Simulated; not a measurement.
**MgS (Niningerite): optical spectrum from first principles**

Aim: the dielectric function of MgS (Niningerite), and the optical constants that follow from it.

Method: DFT, PBE, plane-wave PAW, default files, scalar-relativistic, independent-particle optical response without local fields.

## 1. Set-up

The structure is cubic, space group Fm-3m (No. 225). Conventional cell: a = 5.203 Å, b = 5.203 Å, c = 5.203 Å, α = 90.00°, β = 90.00°, γ = 90.00°. S has 6 Mg at 2.60 Å nearest. Nearest to Mg lie 6 S at 2.60 Å. Farther neighbours, and contacts between anions beyond the nearest, are not listed.

## 2. Ground state and bands

The self-consistent density comes first; it also tells whether there is a gap, which decides the occupations and the need for a Drude term.

This step: DFT, PBE, plane-wave PAW, default files, scalar-relativistic, ground state.

input.yaml

```yaml
crystal:
  lattice:
    - [0.0, 2.60165, 2.60165]
    - [2.60165, 0.0, 2.60165]
    - [2.60165, 2.60165, 0.0]
  atoms:
    - { symbol: S, position: [0.5, 0.5, 0.5] }
    - { symbol: Mg, position: [0.0, 0.0, 0.0] }
kpoints:
  mp_grid: { grid: [7, 7, 7] }
  band_path:
    path:
      - [[0.0, 0.0, 0.0], [0.5, 0.0, 0.5], [0.5, 0.25, 0.75], [0.375, 0.375, 0.75], [0.0, 0.0, 0.0], [0.5, 0.5, 0.5], [0.625, 0.25, 0.625], [0.5, 0.25, 0.75], [0.5, 0.5, 0.5], [0.375, 0.375, 0.75]]
      - [[0.625, 0.25, 0.625], [0.5, 0.0, 0.5]]
    npoints: 6
scf:
  occupations: { method: fermi_dirac, width: 0.05 }
  n_extra_bands: 6
hamiltonian:
  xc: pbe
  pseudopotentials: { kind: paw }
output:
  forces: true
  stress: true
  populations: true
  write_bands: true
  write_density: true
  write_potential: true
  elf: true
  volumetric_format: npy
```

Run with:

```console
> dft run input.yaml --threads 4 --pin off --max-ram 8192MiB --backend cpu --events-out ev --progress --plain --runs-dir out
```

The program printed:

```text
scf.n_extra_bands = 6 over 8 filled bands (N_el = 16.0): the run solves 14 bands
Engine: dft, aarch64-unknown-linux-gnu
Pseudopotentials: kind: paw
Pseudopotential: S, paw, valence charge 6, recommended cutoff 420 eV (normal), S.paw
Pseudopotential: Mg, paw, valence charge 10, recommended cutoff 420 eV (normal), Mg.paw
Functional definition: PBE
  parameter kappa = 0.804
  parameter beta = 0.066725
  exchange = pbe_x(kappa = kappa, mu = beta*pi^2/3)
  correlation = pbe_c(beta = beta)
Crystal: 2 atoms, lattice volume = 35.219 Å³
Basis set: ecut = 420 eV, 701 PW (Γ), exchange–correlation on 50×50×50 points (8 copies of the dense FFT grid, shifted against one another)
Bands: 14, of which v1, the nominal top of the filled ones, is band 8 counted from 1 (7 counted from 0)
Symmetry: 48 space group operations
Space group: Fm-3m (ITA 225), of the structure as read, at distance tolerance 3.3e-5 Å
k-points: 20 of 343
Non-local potential: S, projectors of the file, l = 0: 2, l = 1: 2, l = 2: 2
Non-local potential: Mg, projectors of the file, l = 0: 3, l = 1: 2, l = 2: 1
PAW form: soft (Blöchl's): semilocal exchange-correlation on the pseudo side does not see the compensation charge
PAW one-centre angular grid: S, 110 points (default); XC on 64 Gauss nodes
PAW one-centre angular grid: Mg, 110 points (default); XC on 64 Gauss nodes
Initial density: superposition of atomic densities (neutral atoms: chi_scale 0, normalization atom), corrected by the library's trained network
Initial wavefunctions: pseudopotential atomic-orbital guess
Functional: x = pbe(κ = 0.804, μ = 0.219515), c = pbe(β = 0.066725)
SCF iter   1: F=—  HF=-2828.746249 eV  |F-HF|=—  |Δ(HF+E_count)|=         —  Δρ=4.36e-4  dr2=6.06e-5  ethr=1.77e-3  ⟨swp⟩=6.7  Hψ=1619  notcnv=0  defer=1
preconditioner: auto → none  [insulator: Δε(μ)=2.995 eV  Ē_g=13.441 eV  σ=0.050 eV  W_gap=1.00  n_scr=8 (ndim 8)  ℏωp=17.7 eV  f_vac=0.000  D(μ)=0.00/eV (n_scr^D=0)  ε∞_Penn≈2.7]
SCF iter   2: F=—  HF=-2828.746243 eV  |F-HF|=—  |Δ(HF+E_count)|=   6.03e-6  Δρ=2.54e-4  dr2=2.10e-5  ethr=3.79e-7  ⟨swp⟩=3.3  Hψ=644  notcnv=0  defer=11
SCF iter   3: F=—  HF=-2828.746275 eV  |F-HF|=—  |Δ(HF+E_count)|=   3.20e-5  Δρ=1.47e-4  dr2=9.83e-6  ethr=1.31e-7  ⟨swp⟩=2.0  Hψ=330  notcnv=0  defer=11
SCF iter   4: F=—  HF=-2828.746271 eV  |F-HF|=—  |Δ(HF+E_count)|=   4.21e-6  Δρ=3.52e-5  dr2=3.60e-7  ethr=6.15e-8  ⟨swp⟩=2.0  Hψ=311  notcnv=0  defer=11
iter 5 did not close the SCF: its close was put off for the readings that it lacked (scf_convergence_deferred on its scf_iter line)
SCF iter   5: F=-2828.746271 eV  HF=-2828.746271 eV  |F-HF|=2.53e-8  |Δ(HF+E_count)|=   1.23e-7  Δρ=8.88e-6  dr2=3.92e-8  ethr=2.25e-9  ⟨swp⟩=2.3  Hψ=404  notcnv=0  defer=11
SCF iter   6: F=-2828.746271 eV  HF=-2828.746271 eV  |F-HF|=2.92e-10  |Δ(HF+E_count)|=   1.17e-8  Δρ=1.27e-6  dr2=8.01e-10  ethr=2.45e-10  ⟨swp⟩=8.5  Hψ=1585  notcnv=0
SCF 1 converged in 6 iterations: F = -2828.746271 eV  dr2 = 8.01e-10
  greatest PAW one-centre occupation: 1.000 electrons in one spin orbital (limit 2), on the Mg atom at site 1 (counted from 0), in its partial waves of l = 0
NSCF: frozen V_eff on 62 k-points
SCF converged after 6 iterations
Free energy (F): -2828.746271 eV
Harris-Foulkes:  -2828.746271 eV  (|F-HF|=2.92e-10)
Internal energy: -2828.746271 eV  (E = F + TS)
E sigma→0 (E₀):  -2828.746271 eV
Fermi energy:    7.885290 eV
--- Per-component energies (eV) ---
  E_band       = -331.813332
  E_kinetic    = 185.291907
  E_local      = -1665.927154  (includes V_loc(G=0)·N_el)
  E_nonlocal   = 123.409500
  E_hartree    = 593.043160
  E_xc         = -127.746510
  E_vxc        = -127.038476  (∫ρ·V_xc dr)
  E_paw        = -893.077152  (= ΣΔE_a)
  E_vpaw       = -33.635618  (= ΣTr[D̂ρ^β])
  E_aug_tail   = -0.000002  (compensation charges beyond the density's cutoff)
  E_ewald      = -1043.740020
  E_smearing   = -0.000000  (= −TS)
  E_closure    = 0.000000  (closes the sum)
  Σ components = -2828.746271   (vs F -2828.746271, Δ=0.00e0)
--- Forces (eV/Å), atoms counted from 1 ---
  atom   1  S      0.00000000    -0.00000000    -0.00000000
  atom   2  Mg    -0.00000000    -0.00000000     0.00000000
  max |Σ_I F_I| component: 4.31e-30 eV/Å
--- Stress (GPa, compression-positive) ---
        1.168637       0.000000      -0.000000
        0.000000       1.168637      -0.000000
       -0.000000       0.000000       1.168637
  P = ⅓ Tr σ = 1.1686 GPa (11.686 kbar)
--- Band table (eV; the first three rows and the last of 20) ---
  k-point 0: bands = [... 4 lower, -6.2762, 6.3896, 6.3896, 6.3896, 10.1114, 14.3056, 14.3056, 14.3056, ... 2 higher]
  k-point 1: bands = [... 4 lower, -6.0792, 5.0999, 6.2609, 6.2609, 11.0525, 13.9870, 14.5781, 14.5781, ... 2 higher]
  k-point 2: bands = [... 4 lower, -5.5677, 3.1167, 6.0046, 6.0046, 11.2883, 13.9679, 13.9679, 15.1279, ... 2 higher]
  k-point 19: bands = [... 4 lower, -4.5892, 3.0051, 3.0712, 4.5392, 11.3129, 13.6579, 14.9840, 15.1219, ... 2 higher]
--- Löwdin populations: 2 sites ---
  site symbol       q [e]
     0      S      7.2990
     1     Mg      8.5545
  spilling = 0.009161 (of n_electrons = 16.000000)
```

The job ended after 0.46 s (4 threads of Arm Neoverse V2, shared host; peak memory 0.27 GiB).

The column dr2 measures how far the density is from self-consistency, as an energy; F and HF (Harris–Foulkes) agree once it is small.

Read-outs:

```
free energy                  : -2828.7463 eV
Fermi energy                 : 7.885 eV
gap by band count            : 3.003 eV
electrons                    : 16
symmetry operations          : 48
pressure                     : 1.169 GPa
gap on the k-mesh            : 3.003 eV
volume                       : 35.22 Å³
gap on the path              : 2.789 eV
least direct gap on the path : 3.722 eV
```

There is a gap, 2.79 eV on the path, so no carriers' term is needed. The cell is left with a pressure of 1.2 GPa, as it stands unrelaxed at this level.

The electronic bands at the labelled points (eV, zero at the Fermi level; v1 is the highest filled band, c1 the lowest empty one):

```tsv
point	v3	v2	v1	c1	c2	c3	c4
Γ	-1.50	-1.50	-1.50	2.23	6.42	6.42	6.42
halfway	-4.04	-2.46	-2.46	3.51	4.12	6.73	8.65
X	-5.68	-3.17	-3.17	1.29	2.89	10.51	11.16
halfway	-5.43	-3.74	-3.54	2.31	3.98	8.57	9.12
W	-4.71	-4.71	-3.85	3.76	6.44	6.44	6.57
halfway	-5.06	-4.61	-3.34	3.09	5.40	7.33	7.80
K	-5.18	-4.67	-2.85	2.42	5.19	8.17	8.56
halfway	-4.53	-2.98	-1.80	4.69	5.78	5.79	6.40
Γ	-1.50	-1.50	-1.50	2.23	6.42	6.42	6.42
halfway	-4.30	-1.82	-1.82	3.47	6.30	6.30	6.80
L	-6.32	-2.09	-2.09	3.05	5.40	5.40	8.64
halfway	-5.92	-3.42	-2.40	3.59	5.14	6.38	8.22
U	-5.18	-4.67	-2.85	2.42	5.19	8.17	8.56
halfway	-5.06	-4.61	-3.34	3.09	5.40	7.33	7.80
W	-4.71	-4.71	-3.85	3.76	6.44	6.44	6.57
halfway	-5.79	-3.63	-2.64	4.08	4.61	6.90	7.90
L	-6.32	-2.09	-2.09	3.05	5.40	5.40	8.64
halfway	-5.92	-3.42	-2.40	3.59	5.14	6.38	8.22
K	-5.18	-4.67	-2.85	2.42	5.19	8.17	8.56
jump to U	-5.18	-4.67	-2.85	2.42	5.19	8.17	8.56
halfway	-5.55	-3.74	-3.09	1.73	3.52	9.66	9.83
X	-5.68	-3.17	-3.17	1.29	2.89	10.51	11.16
```

The electronic bands as a text plot (rows in eV, shown from -6.3 to 7.3 only):

```
    7.0 | +          ++   +    +      +      +   + +++      +
    6.4 |+ +++        +   +++++++++++++     +     ++       +
    5.9 | +           +    +++++++  ++ +   + ++  + +  +   + +
    5.3 |            + +++              +++ +  ++   +  +++ + +
    4.7 |  ++       +        ++            +         ++   +   +
    4.2 |    +             ++                        ++
    3.6 |  +++++   + ++        +      +    ++    ++++  +  ++   +
    3.0 | +     +++ +  +  +     ++  ++ ++++  +          ++  +   +
    2.5 |+    ++        ++        ++          +++            +
    1.9 |          +                                          ++
    1.3 |       +++                                             +
    0.8 |
    0.2 |
   -0.4 |
   -0.9 |
   -1.5 |**                    *******
   -2.1 | ***              ******* *  ******          *****
   -2.6 |    ***         **                *****     *    ****
   -3.2 |  **   ****   **    ***    **      *   *   * *    *  ***
   -3.8 |    *      ***    **                *   *** *      *  *
   -4.3 |           ****  *  **       *       *  * **         *
   -4.9 |     **     *****                     *****         *
   -5.5 |       *****     ***          *     **     *       * ***
   -6.0 |                               *****        *******
         Γ       X    W  K        Γ      L     U  W     L   K|U X
```

ELF in the ac plane of the conventional cell at fractional y = 0.000, with atoms of S and Mg within 0.2 Å of it. It is the smooth field of the valence electrons, not physical close to the nuclei.

Values, 14 rows by 14 columns, each cell a mean:
```
0.35 0.33 0.10 0.51 0.83 0.80 0.42 0.29 0.69 0.85 0.72 0.19 0.21 0.36
0.25 0.13 0.07 0.39 0.73 0.83 0.80 0.78 0.84 0.80 0.57 0.16 0.08 0.21
0.19 0.19 0.14 0.20 0.47 0.73 0.83 0.85 0.80 0.61 0.28 0.13 0.16 0.19
0.74 0.66 0.42 0.18 0.20 0.39 0.51 0.52 0.46 0.26 0.14 0.28 0.57 0.72
0.86 0.83 0.71 0.42 0.14 0.07 0.10 0.12 0.09 0.09 0.26 0.61 0.80 0.85
0.59 0.78 0.83 0.66 0.19 0.13 0.33 0.35 0.23 0.09 0.46 0.80 0.84 0.69
0.13 0.59 0.86 0.74 0.19 0.25 0.35 0.28 0.35 0.12 0.52 0.85 0.78 0.29
0.29 0.69 0.85 0.72 0.19 0.21 0.36 0.35 0.33 0.10 0.51 0.83 0.80 0.42
0.78 0.84 0.80 0.57 0.16 0.08 0.21 0.25 0.13 0.07 0.39 0.73 0.83 0.80
0.85 0.80 0.61 0.28 0.13 0.16 0.19 0.19 0.19 0.14 0.20 0.47 0.73 0.83
0.52 0.46 0.26 0.14 0.28 0.57 0.72 0.74 0.66 0.42 0.18 0.20 0.39 0.51
0.12 0.09 0.09 0.26 0.61 0.80 0.85 0.86 0.83 0.71 0.42 0.14 0.07 0.10
0.35 0.23 0.09 0.46 0.80 0.84 0.69 0.59 0.78 0.83 0.66 0.19 0.13 0.33
0.28 0.35 0.12 0.52 0.85 0.78 0.29 0.13 0.59 0.86 0.74 0.19 0.25 0.35
```

Electrostatic potential energy in the ac plane of the conventional cell at fractional y = 0.000, with atoms of S and Mg within 0.2 Å of it. With pseudopotentials it is smooth inside the atoms' cores, unlike the true potential.

Values in eV, 14 rows by 14 columns, each cell a mean:
```
-59 -33  -3   6   3 -19 -28 -25 -27  -5   6   3 -16 -53
-21  -7   3   8   7  -3 -19 -22 -11   4   8   6  -2 -16
  2   4   7   9   9   7   3   2   5   9  10   8   6   3
  6   7   9  10   9   8   6   5   7   9  10  10   8   6
 -7   0   7   9   7   3  -3  -4   1   6   9   9   4  -5
-28 -20   0   7   4  -7 -33 -40 -18   1   7   5 -11 -27
-20 -28  -7   6   2 -21 -59 -63 -40  -4   5   2 -22 -25
-25 -27  -5   6   3 -16 -53 -59 -33  -3   6   3 -19 -28
-22 -11   4   8   6  -2 -16 -21  -7   3   8   7  -3 -19
  2   5   9  10   8   6   3   2   4   7   9   9   7   3
  5   7   9  10  10   8   6   6   7   9  10   9   8   6
 -4   1   6   9   9   4  -5  -7   0   7   9   7   3  -3
-40 -18   1   7   5 -11 -27 -28 -20   0   7   4  -7 -33
-63 -40  -4   5   2 -22 -25 -20 -28  -7   6   2 -21 -59
```

(Part 1 of 2 ends here.)

[Long decimals in the printed logs are rounded to 6 places.]

[Logs are printed without paths, hosts, clocks, repeated set-up lines and the standing remarks that a program may print on its own settings, such as how far it seeks lower states.]

[Hosts, paths, dates, database ids (printed as entryN), source tags and the programs' standing remarks are cut or masked in the printed files.]

[Where the starting crystal was built by hand or by swapping elements, it need not be the compound's stable phase.]

[The count of steps not shown may lack steps that the program refused or didn't finish.]
